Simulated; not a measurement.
**Ionisation potential and electron affinity of PtS2/PtS2 (1T bilayer)**

How far do hybrids and GW move each band edge of PtS2/PtS2 (1T bilayer) on an absolute scale?

Program: an electronic-structure code. Level of theory: density functionals and G0W0, plane waves, PAW, Coulomb interaction cut off across the vacuum. Results are calculated unless marked as measured.

Report form: the programs' logs are mostly left out.

### 1. The structure

The cell holds 6 atoms: 2 Pt and 4 S. Its edges and angles: a = 3.548 Å, b = 3.548 Å, c = 38.400 Å, α = 90.0°, β = 90.0°, γ = 120.0°. Regions: layer 1 (PtS2), 3 atoms (1 Pt and 2 S); layer 2 (PtS2), 3 atoms (1 Pt and 2 S). Vacuum lies along c.

The structure was relaxed with PBE-D3(BJ). In the band run's own cell and settings the largest force is 0.10 eV/Å. The runs that relaxed it are not among those shown. Spin-orbit coupling is left out unless a step names it. The Coulomb interaction is cut off across the vacuum.

### 2. PBE, 6×6×1 mesh

The cheap functional maps the bands first; the places of the edges decide which points the dearer methods must see.

This step: DFT, PBE, plane waves, PAW; PAW set soft_1.

input.yaml reads:

```yaml
crystal:
  lattice:
    - [3.5482051191, 0.0, 0.0]
    - [-1.7741025596, 3.072835771, 0.0]
    - [0.0, 0.0, 38.4]
  atoms:
    - { symbol: Pt, position: [0.0, 0.0, 0.4332705896] }
    - { symbol: S, position: [0.3333333333, 0.6666666667, 0.4651733962] }
    - { symbol: S, position: [0.6666666667, 0.3333333333, 0.4009256785] }
    - { symbol: Pt, position: [0.3333333333, 0.6666666667, 0.5667712409] }
    - { symbol: S, position: [0.0, 0.0, 0.5990743215] }
    - { symbol: S, position: [0.6666666667, 0.3333333333, 0.53471209] }
  periodic: [true, true, false]
kpoints:
  mp_grid: { grid: [6, 6, 1] }
  band_path:
    path:
      - [0, 0, 0]
      - [0.5, 0, 0]
      - [0.3333333333333, 0.3333333333333, 0]
      - [0, 0, 0]
    npoints: 10
hamiltonian:
  xc: pbe
  pseudopotentials: { kind: paw, paw: { folder: soft_1 } }
scf:
  occupations: { method: fermi_dirac, width: 0.02 }
  n_extra_bands: 6
output:
  eigenvalues: true
  forces: true
  stress: true
  write_density: true
  write_potential: true
  elf: true
  volumetric_format: npy
```

Launch:

```
> dft run input.yaml --threads 4 --pin off --max-ram 17510MiB --backend cpu --events-out ev --progress --plain --runs-dir out
```

Wall time 8.2 s (4 threads of Arm Neoverse V2, shared host); peak memory 0.79 GiB.

This step gave:

```yaml
filled_bands: 30
gap: 1.036 eV
valence_top_at: k = (0.067, 0.067, 0.000)
conduction_bottom_at: k = (0.250, 0.000, 0.000)
least_direct_gap: 1.395 eV
cell_height: 38.4 Å
thickness_between_outer_atoms: 7.609 Å
ionisation_potential_top_face: 5.693 eV
electron_affinity_top_face: 4.657 eV
```

The gap is indirect, with the least direct gap 0.36 eV higher.

Table of planar mean of the electrostatic potential energy by height above the sheet's middle:

height above the sheet's middle (Å), planar mean of the electrostatic potential energy (eV) and a bar from the least value:
```
      -10        0.1 ##############################
       -9        0.1 ##############################
       -8        0.1 ##############################
       -7        0.1 ##############################
       -6        0.0 ##############################
       -5       -1.0 ############################
       -4      -11.4 ##########
       -3      -17.1 
       -2      -16.4 ##
       -1      -10.3 ############
        0       -1.4 ############################
        1      -10.5 ############
        2      -16.4 ##
        3      -17.3 
        4      -11.5 ##########
        5       -1.1 ############################
        6       -0.1 ##############################
        7       -0.1 ##############################
        8       -0.1 ##############################
        9       -0.1 ##############################
       10       -0.1 ##############################
```

### 3. HSE06, 6×6×1 mesh

The screened hybrid is the usual rung above semilocal functionals: a quarter of exact exchange, cut off beyond a few ångström.

This step: DFT, HSE06, plane waves, PAW; PAW set soft_1.

Changes to input.yaml since step 2:

```diff
@@ -17,12 +17,14 @@
     path:
-      - [0, 0, 0]
-      - [0.5, 0, 0]
-      - [0.3333333333333, 0.3333333333333, 0]
-      - [0, 0, 0]
-    npoints: 10
+      - [0.0, 0.0, 0.0]
+      - [0.5, 0.0, 0.0]
+      - [0.3333333333, 0.3333333333, 0.0]
+      - [0.0666666667, 0.0666666667, 0.0]
+      - [0.25, 0.0, 0.0]
+      - [0.2, 0.0, 0.0]
+    npoints: 1
 hamiltonian:
-  xc: pbe
+  xc: hse06
   pseudopotentials: { kind: paw, paw: { folder: soft_1 } }
 scf:
-  occupations: { method: fermi_dirac, width: 0.02 }
+  occupations: { method: fixed }
   n_extra_bands: 6
@@ -30,7 +32 @@
   eigenvalues: true
-  forces: true
-  stress: true
-  write_density: true
-  write_potential: true
-  elf: true
-  volumetric_format: npy
```

The job ended after 2.5 min (4 threads; peak memory 6 GiB; 9.4 min of CPU time).

Numbers from this step:

| Property | Result |
| --- | --- |
| gap | 1.741 eV |
| valence top at | k = (0.067, 0.067, 0.000) |
| conduction bottom at | k = (0.250, 0.000, 0.000) |
| least direct gap | 2.141 eV |
| cell height | 38.4 Å |
| thickness between outer atoms | 7.609 Å |
| ionisation potential (top face) | 6.238 eV |
| electron affinity (top face) | 4.497 eV |
| exact-exchange fraction | 0.25 |

The gap stands +0.71 eV against PBE.

### 4. G0W0@PBE, 279 bands, 6×6×1 mesh

Now the one-shot GW correction: screening in the RPA, then the self-energy of the levels asked for. This step takes PAW set soft_1 files.

This step: G0W0 on PBE, plane waves, PAW; PAW set soft_1.

Changes to input.yaml since step 3:

```diff
@@ -15,13 +15,4 @@
   mp_grid: { grid: [6, 6, 1] }
-  band_path:
-    path:
-      - [0.0, 0.0, 0.0]
-      - [0.5, 0.0, 0.0]
-      - [0.3333333333, 0.3333333333, 0.0]
-      - [0.0666666667, 0.0666666667, 0.0]
-      - [0.25, 0.0, 0.0]
-      - [0.2, 0.0, 0.0]
-    npoints: 1
 hamiltonian:
-  xc: hse06
+  xc: pbe
   pseudopotentials: { kind: paw, paw: { folder: soft_1 } }
@@ -29,4 +20,7 @@
   occupations: { method: fixed }
-  n_extra_bands: 6
-output:
-  eigenvalues: true
+gw:
+  n_empty_bands: 249
+  ecut_chi: 41
+  qp_bands: [v2, c2]
+  qp_kpoints: band_edges
+  screening: { model: contour_deformation }
```

The job ended after 2.2 min (4 threads; peak memory 2.7 GiB; 8.4 min of CPU time).

Numbers from this step:

```yaml
bands_summed: 279
plane_waves_in_the_screening_matrix: 227
g0w0_gap_on_the_mesh: 1.990 eV
k_of_the_valence_top: 0, 0.1667, 0
k_of_the_conduction_bottom: 0.1667, 0.1667, 0
starting_gap_on_the_mesh: 1.320 eV
least_direct_g0w0_gap_on_the_computed_points: 2.108 eV
```

The gap on the mesh goes from 1.32 eV to 1.99 eV, a correction of +0.67 eV, though a band edge has moved to another state. The start differs from the 1.04 eV found before because this mesh misses an edge.

### 5. G0W0@PBE, 647 bands, 6×6×1 mesh

Bands and screening cutoff are moved together, since each hides the error of the other.

Changes to input.yaml since step 4:

```diff
@@ -20,5 +20,6 @@
   occupations: { method: fixed }
+  convergence: { dr2_threshold: 1.0e-10 }
 gw:
-  n_empty_bands: 249
-  ecut_chi: 41
+  n_empty_bands: 617
+  ecut_chi: 75.0
   qp_bands: [v2, c2]
```

Elapsed: 10 min, on 4 threads; peak memory 7.4 GiB.

This step gave:

| Property | Result |
| --- | --- |
| bands summed | 647 |
| plane waves in the screening matrix | 673 |
| G0W0 gap on the mesh | 2.052 eV |
| k of the valence top | 0, 0.1667, 0 |
| k of the conduction bottom | 0.1667, 0.1667, 0 |
| starting gap on the mesh | 1.320 eV |
| least direct G0W0 gap on the computed points | 2.167 eV |

Against the run with 6×6×1 mesh, 249 empty bands, screening to 41 eV, PAW set soft_1 files, the gap moves by +0.06 eV.

### 6. Edges on one scale

Energies in eV below the vacuum level of the top face. Times are wall times on 4 threads of Arm Neoverse V2, shared host, good to a factor of about two.

```csv
level,mesh,ionisation potential,electron affinity,difference,time
PBE,6×6×1,5.69,4.66,1.04,8.2 s
HSE06,6×6×1,6.24,4.50,1.74,2.5 min
"G0W0@PBE, 279 bands",6×6×1,5.60,3.61,1.99,2.2 min
"G0W0@PBE, 647 bands",6×6×1,5.91,3.86,2.05,10 min
```

### 7. Outcome

```json
{
  "PBE": "IP 5.69 eV, EA 4.66 eV",
  "HSE06": "IP 6.24 eV, EA 4.50 eV",
  "G0W0@PBE, 647 bands (short of the band limit)": "IP 5.91 eV, EA 3.86 eV",
  "estimated G0W0 limit": "IP 6.14 eV, EA 4.05 eV",
  "known limits": "not at the basis limit; coarse mesh for a sheet; no spin polarisation; d states lean on the start; no spin-orbit coupling"
}
```

What this shows: From 279 to 647 bands the ionisation potential grows by +0.31 eV while the gap changes by +0.06 eV. A line in one over the bands estimates limits of 6.14 eV and 4.05 eV. The sheet has a dipole: the vacuum levels of its two faces differ (by 0.12 eV in one of the runs), so the bottom face's values shift. The 6×6×1 mesh misses a band edge: over a band path and the mesh of a run apart the PBE gap is 1.04 eV, so the G0W0 gap over the zone may lie about 0.28 eV below its value on the mesh. Absolute G0W0 levels, the valence edge above all, usually converge more slowly with bands than the gap, and all values hold for this one mesh. The mesh in the plane is coarse for a sheet; gap and any exciton binding can still move on denser ones. The runs have no spin polarisation. For a closed low-spin shell that is the natural state; where a d or f shell is open it is a constraint, and the gap is then not the crystal's own. With d states at the gap, one-shot GW leans hard on its start. The many-body steps are scalar-relativistic: spin-orbit coupling is not in them.

[Paths, hosts, dates, memory and timing lines, banners, echoed tables and standing remarks are left out of the program output.]

[Logs are printed without paths, hosts, clocks, repeated set-up lines and the standing remarks that a program may print on its own settings, such as how far it seeks lower states.]

[Runs of the session that timed out or met a known fault of the program may be left out.]

[Cells called generated may have been cut or substituted from an entry of the Crystallography Open Database or the Materials Project.]

[Hosts, paths, dates, database ids (printed as entryN), source tags and the programs' standing remarks are cut or masked in the printed files.]
